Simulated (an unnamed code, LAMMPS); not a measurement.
# Liquid aqueous KCl at 333 K (171 atoms) in motion, part 2 of 2

How do the atoms of liquid aqueous KCl at 333 K (171 atoms) move, and what local order do they keep?

unnamed code; Kohn-Sham DFT, PBE, PAW (set soft_2), plane waves.

The cell: 53 O, 106 H, 6 K and 6 Cl. The network of contacts between molecules at the start is that of the classical potential that made the cell. The functional has no dispersion term. The density was typed from a rule of thumb and may lie off the real one at this temperature. Only the Γ point is sampled, in a cell whose shortest periodic width is 12 Å.

So far, density (g/cm³): step 5 (distances and neighbours late in the run) 1.20.

**6. Single point at the last frame**

The last frame is solved again with fuller output, to read the electronic structure of a thermally displaced geometry.

The input, input.yaml:

```yaml
crystal:
  lattice:
    - [12.48006, 0.0, 0.0]
    - [0.0, 12.48006, 0.0]
    - [0.0, 0.0, 12.48006]
  atoms:
    - { symbol: O, position: [0.20304, 0.28228, 0.71579] }
    - { symbol: H, position: [0.18202, 0.23594, 0.77852] }
    - { symbol: H, position: [0.13639, 0.29452, 0.67253] }
    - { symbol: O, position: [0.69117, 0.17106, 0.94391] }
    - { symbol: H, position: [0.69357, 0.17681, 0.86547] }
    - { symbol: H, position: [0.7592, 0.15058, 0.97593] }
    - { symbol: O, position: [0.64891, 0.37393, 0.96329] }
    - { symbol: H, position: [0.65741, 0.28995, 0.96187] }
    - { symbol: H, position: [0.57981, 0.40846, 0.94147] }
    - { symbol: O, position: [0.68022, 0.62658, 0.65815] }
    - { symbol: H, position: [0.72467, 0.67537, 0.61867] }
    - { symbol: H, position: [0.61357, 0.65765, 0.69054] }
    - { symbol: O, position: [0.90247, 0.19546, 0.74752] }
    - { symbol: H, position: [0.88514, 0.12246, 0.7737] }
    - { symbol: H, position: [0.94354, 0.23041, 0.80007] }
    - { symbol: O, position: [0.01865, 0.8771, 0.64347] }
    - { symbol: H, position: [0.01554, 0.95799, 0.63001] }
    - { symbol: H, position: [0.95459, 0.8523, 0.60963] }
    - { symbol: O, position: [0.35453, 0.70548, 0.08689] }
    - { symbol: H, position: [0.33885, 0.7793, 0.09379] }
    - { symbol: H, position: [0.31454, 0.677, 0.02509] }
    - { symbol: O, position: [0.1046, 0.9626, 0.40652] }
    - { symbol: H, position: [0.03588, 0.93939, 0.4347] }
    - { symbol: H, position: [0.08278, 0.02899, 0.35906] }
    - { symbol: O, position: [0.56266, 0.06526, 0.2318] }
    - { symbol: H, position: [0.61109, 0.99874, 0.23451] }
    - { symbol: H, position: [0.51148, 0.04284, 0.17445] }
    - { symbol: O, position: [0.77302, 0.49282, 0.81795] }
    - { symbol: H, position: [0.73173, 0.54149, 0.77063] }
    - { symbol: H, position: [0.72304, 0.43918, 0.85273] }
    - { symbol: O, position: [0.64773, 0.2213, 0.7487] }
    - { symbol: H, position: [0.64742, 0.14584, 0.72875] }
    [... 133 atom lines left out ...]
    - { symbol: Cl, position: [0.58459, 0.98456, 0.73177] }
    - { symbol: Cl, position: [0.04256, 0.7735, 0.1878] }
    - { symbol: Cl, position: [0.29059, 0.39627, 0.13516] }
    - { symbol: Cl, position: [0.02101, 0.3704, 0.53312] }
    - { symbol: Cl, position: [0.37464, 0.97692, 0.0878] }
    - { symbol: Cl, position: [0.80386, 0.79182, 0.43773] }
kpoints:
  mp_grid: { grid: [1, 1, 1] }
hamiltonian:
  xc: pbe
scf:
  occupations: { method: fixed }
output:
  forces: true
  stress: true
  populations: intrinsic
  dos:
    method: { smearing: { sigma: 0.08 } }
    de: 0.1
    projected: { site_lists: { Cl: [Cl], H: [H], K: [K], O: [O] } }
  eigenvalues: true
  write_density: true
  write_potential: true
  volumetric_format: npy
```

Launch:

```sh
dft run input.yaml --threads 4 --pin off --max-ram 8192MiB --backend cpu --events-out ev --progress --plain --runs-dir out
```

Wall time 32 s (4 threads of Arm Neoverse V2, shared host); peak memory 2.6 GiB; 2 min of CPU time.

The program notes that the exchange-correlation potential is rough where the density is thin.

Numbers from this run:

```
free energy                                      : -47502.8985 eV
free energy per atom                             : -277.7947 eV/atom
SCF cycles                                       : 9
pressure                                         : -0.1721 GPa
r.m.s. force component                           : 0.6315 eV/Å
longest force                                    : 2.528 eV/Å
Fermi energy                                     : -1.442 eV
gap (highest filled to lowest empty level) : 4.066 eV
```

Length of the force by element:

| element | coordination | atoms | mean length of the force (eV/Å) | spread | least | most |
| --- | --- | --- | --- | --- | --- | --- |
| Cl | all | 6 | 0.365 | 0.115 | 0.147 | 0.513 |
| H | all | 106 | 0.895 | 0.444 | 0.0816 | 2.17 |
| K | all | 6 | 0.316 | 0.0924 | 0.147 | 0.424 |
| O | all | 53 | 1.23 | 0.565 | 0.247 | 2.53 |

Intrinsic-atomic-orbital charges by element:

| element | coordination | atoms | mean charge (e) | spread | least | most |
| --- | --- | --- | --- | --- | --- | --- |
| Cl | all | 6 | -0.628 | 0.0445 | -0.695 | -0.567 |
| H | all | 106 | 0.379 | 0.014 | 0.343 | 0.415 |
| K | all | 6 | 0.835 | 0.0068 | 0.826 | 0.846 |
| O | all | 53 | -0.780 | 0.0298 | -0.852 | -0.723 |

Density of states as counts of states in windows of 1 eV (from the Fermi level), total and the larger projections:

| from (eV) | to (eV) | total | O p | H s | Cl p | K p |
| --- | --- | --- | --- | --- | --- | --- |
| -14 | -13 | 0.0 | 0.0 | 0.0 | 0.0 | 0.0 |
| -13 | -12 | 12.0 | 0.1 | 0.4 | 0.0 | 0.4 |
| -12 | -11 | 24.3 | 0.2 | 0.0 | 0.0 | 23.8 |
| -11 | -10 | 11.7 | 0.1 | 0.0 | 0.0 | 11.5 |
| -10 | -9 | 0.0 | 0.0 | 0.0 | 0.0 | 0.0 |
| -9 | -8 | 2.0 | 1.4 | 0.6 | 0.0 | 0.0 |
| -8 | -7 | 44.3 | 30.5 | 12.8 | 0.1 | 0.0 |
| -7 | -6 | 55.1 | 38.0 | 15.8 | 0.3 | 0.0 |
| -6 | -5 | 4.6 | 3.1 | 1.3 | 0.0 | 0.0 |
| -5 | -4 | 18.2 | 14.1 | 1.8 | 0.1 | 0.0 |
| -4 | -3 | 51.2 | 41.0 | 3.6 | 0.6 | 0.1 |
| -3 | -2 | 35.9 | 30.3 | 1.6 | 0.6 | 0.0 |
| -2 | -1 | 74.0 | 67.5 | 0.5 | 4.5 | 0.1 |
| -1 | 0 | 67.7 | 38.8 | 0.5 | 27.6 | 0.1 |
| 0 | 1 | 0.9 | 0.8 | 0.0 | 0.1 | 0.0 |
| 1 | 3 | 0.0 | 0.0 | 0.0 | 0.0 | 0.0 |
| 3 | 4 | 0.3 | 0.0 | 0.1 | 0.0 | 0.0 |
| 4 | 5 | 1.7 | 0.0 | 0.7 | 0.0 | 0.0 |

The curve was stored every 0.10 eV, coarse against its broadening of 0.08 eV, so these counts are rough.

With fixed occupations the program's Fermi level is the highest filled level; weight inside the gap is the broadening of levels at its edges.

Between -26 and -14 eV lie 106 more states.

The levels nearest the highest filled one (over half full), pooled over k-points and spins:

```csv
level less the highest filled one (eV),occupation
-0.453,2
-0.396,2
-0.363,2
-0.344,2
-0.258,2
0,2
4.07,0
5.29,0
5.33,0
5.37,0
5.48,0
5.52,0
```

Electrostatic potential energy in the bc plane at fractional x = 0.026, with atoms of O and H and Cl within 0.2 Å of it. With pseudopotentials it is smooth inside the atoms' cores, unlike the true potential.

Values in eV, 13 rows by 16 columns, each cell a mean:
```
  6   6   6   6   5   2  -6   0   6   5   4   4  -4 -21  -1   6
  5   6   6   5   5   4 -22 -12   5   5   4   3 -10  -1   5   5
  4   5   6   4   4   4   3   3   5   5   4   5   5   5   5   4
  5   5   5   4   4   4   4   4   4   3   3   4   5   4   2   4
  2 -10  -8   3   4   4   3   2 -19 -28 -14   4   5 -18 -33 -18
  1 -28 -15   4   3 -23 -26   0   0 -13  -4   5   5   2  -2   0
  3   1   4   5   3 -21 -24   1   3  -2  -2   3   4   4   2   0
  3   4   5   4   4   3   3   4  -2 -30 -28  -1   4   4  -4 -12
  2   4   4  -5   0   4   4   4   1 -10  -9   2   4   5   5   4
  4   5   5   4   4   4   4   4   4   3   4   1  -9   1   5   4
  3   4   5   5   5   5   5   5   5   5   5 -13 -38 -14   4   3
  3   4   5   5 -11  -8   5   5   5   5   5   2  -6   0   3   3
  5   5   6   6  -6 -24   1   5   6   5   4   4   1  -6   3   5
```
Columns run along b (12.5 Å; values clipped at the 3rd and 97th percentile), rows up along c (12.5 Å). Atoms in or near the plane, at fractional coordinates: O at (0.88, 0.64), H at (0.96, 0.63), H at (0.94, 0.43), O at (0.60, 0.62), H at (0.53, 0.63), H at (0.79, 0.90), H at (0.34, 0.02), O at (0.11, 0.59), Cl at (0.37, 0.53).

Valence density in the bc plane at fractional x = 0.026, with atoms of O and H and Cl within 0.2 Å of it. It is the smooth field of the valence electrons, not physical close to the nuclei.

Ten steps, logarithmic in the rise over the least value, from '0' (0.0 e/Å³) to '9' (6.2 e/Å³), each cell a mean:
```
00000000011233442100000000246775310
00011100000136775310000011356775310
00122210000247986310001222345432100
00112210000125664210012333221110000
00011110000012222100001232110000000
00000000000000000000001111000000000
00000000000000000001222100001344310
11223211000000000134565310013688642
23677642001223221367998520014799865
24899742113566542346898520013577653
13688631124666753223554310001233211
12344310124666753111222100000001111
11111000013566542112455310000001343
31100000011233211124788631000012564
32112222222211100025788641000002344
22123444433321000013566420000001122
11112333334321000000121111221100000
00001111122211000000000124554321000
00000000001110000000000246776531000
00000000011110000000001246667632100
00000001245531000000000135666531000
00000002478853100000000112343311000
00000002468864100000000001123321000
00000001235663110000000000135553100
```
Columns run along b (12.5 Å), rows up along c (12.5 Å). Atoms in or near the plane, at fractional coordinates: O at (0.88, 0.64), H at (0.96, 0.63), H at (0.94, 0.43), O at (0.60, 0.62), H at (0.53, 0.63), H at (0.79, 0.90), H at (0.34, 0.02), O at (0.11, 0.59), Cl at (0.37, 0.53).

Mean intrinsic-atomic-orbital charges: Cl -0.63, H +0.38, K +0.84, O -0.78 e. The largest share in the top eV of filled states is O p (58 % of the projected weight), and in the lowest eV of empty states H s (43 % of the projected weight).

A closer look about K162, one of the 6 K atoms: 18 atoms, nearest first, numbered in the order of the input, with positions taken from that point.

| atom | x | y | z | distance (Å) | bonds | intrinsic-atomic-orbital charge (e) | Fx | Fy | Fz (eV/Å) |
| --- | --- | --- | --- | --- | --- | --- | --- | --- | --- |
| K162 | 0.00 | 0.00 | 0.00 | 0.00 | 8 | 0.84 | 0.13 | -0.23 | -0.13 |
| O64 | 0.67 | 2.60 | 0.06 | 2.69 | 4 | -0.81 | -0.03 | -0.23 | -0.27 |
| H123 | 0.95 | 1.30 | -2.29 | 2.80 | 1 | 0.38 | -0.14 | 0.36 | -0.64 |
| O136 | 0.56 | 0.08 | 2.77 | 2.83 | 3 | -0.80 | 0.10 | 0.87 | -0.28 |
| O121 | 1.74 | 0.76 | -2.10 | 2.83 | 3 | -0.85 | 0.03 | -0.44 | 0.98 |
| H107 | -2.26 | 1.11 | 1.48 | 2.91 | 1 | 0.38 | -0.01 | 0.04 | 0.40 |
| H137 | 0.05 | -0.74 | 2.85 | 2.94 | 1 | 0.38 | -0.29 | -1.23 | 0.12 |
| O97 | 2.36 | -1.81 | -0.94 | 3.12 | 3 | -0.75 | -0.82 | -1.14 | -0.79 |
| H99 | 2.89 | -1.03 | -0.75 | 3.16 | 1 | 0.40 | 0.71 | 0.90 | 0.25 |
| H65 | 1.60 | 2.73 | -0.27 | 3.18 | 1 | 0.38 | -0.68 | 0.31 | 0.28 |
| H75 | -2.77 | -1.70 | 0.01 | 3.26 | 1 | 0.37 | -0.19 | -0.02 | 1.08 |
| H66 | 0.60 | 3.07 | 0.92 | 3.26 | 1 | 0.38 | 0.46 | -0.04 | 0.18 |
| Cl168 | -1.48 | -1.99 | -2.13 | 3.27 | 1 | -0.62 | -0.02 | 0.34 | 0.05 |
| O73 | -2.90 | -1.29 | 0.91 | 3.30 | 4 | -0.83 | 0.07 | -0.06 | -0.24 |
| H98 | 2.15 | -1.78 | -1.90 | 3.38 | 1 | 0.40 | 0.13 | 0.25 | 0.47 |
| O19 | -0.68 | 1.87 | -2.74 | 3.39 | 3 | -0.77 | 0.18 | -1.83 | -0.20 |
| H138 | 0.11 | 0.63 | 3.44 | 3.50 | 1 | 0.38 | 0.20 | 0.12 | 0.07 |
| O106 | -2.22 | 1.97 | 1.93 | 3.54 | 5 | -0.78 | 0.01 | -0.30 | -0.47 |

The column of bonds counts only the pairs H-O within 1.21 Å, O-K within 3.58 Å, Cl-K within 3.68 Å; other neighbours, such as metal atoms beside each other in a compound, aren't counted, and periodic images can show an atom twice.

**7. What came out**

```
mean temperature, second half                                : 375.1 K
temperature swing, second half                               : 9.581 K
slope of the conserved energy against time, by least squares : 0.0268 meV/atom/ps
free energy per atom                                         : -277.7947 eV/atom
pressure                                                     : -0.1721 GPa
r.m.s. force component                                       : 0.6315 eV/Å
gap (highest filled to lowest empty level)             : 4.066 eV
wall time of the 3 DFT runs                                  : 35 min
```

In words: Over the second half of 104 fs the temperature averages 375 K with swings of 10 K r.m.s. The conserved energy stays within 0.21 meV/atom, peak to peak. The run spans 0.10 ps, too short for its means to be equilibrium values. The 53 water molecules hold 2.6 hydrogen bonds each to other water on average, with a mean O–O distance of 2.89 Å. Between filled and empty levels lie 4.07 eV (at Γ alone); a semilocal functional tends to put such gaps too low. In a disordered cell it changes from sample to sample and from frame to frame.

**Limits.** The pressure of a single frame lacks the kinetic term, about 0.46 GPa here.

[Logs are printed without paths, hosts, clocks, repeated set-up lines and the standing remarks that a program may print on its own settings, such as how far it seeks lower states.]

[Hosts, paths, dates, database ids (printed as entryN), source tags and the programs' standing remarks are cut or masked in the printed files.]
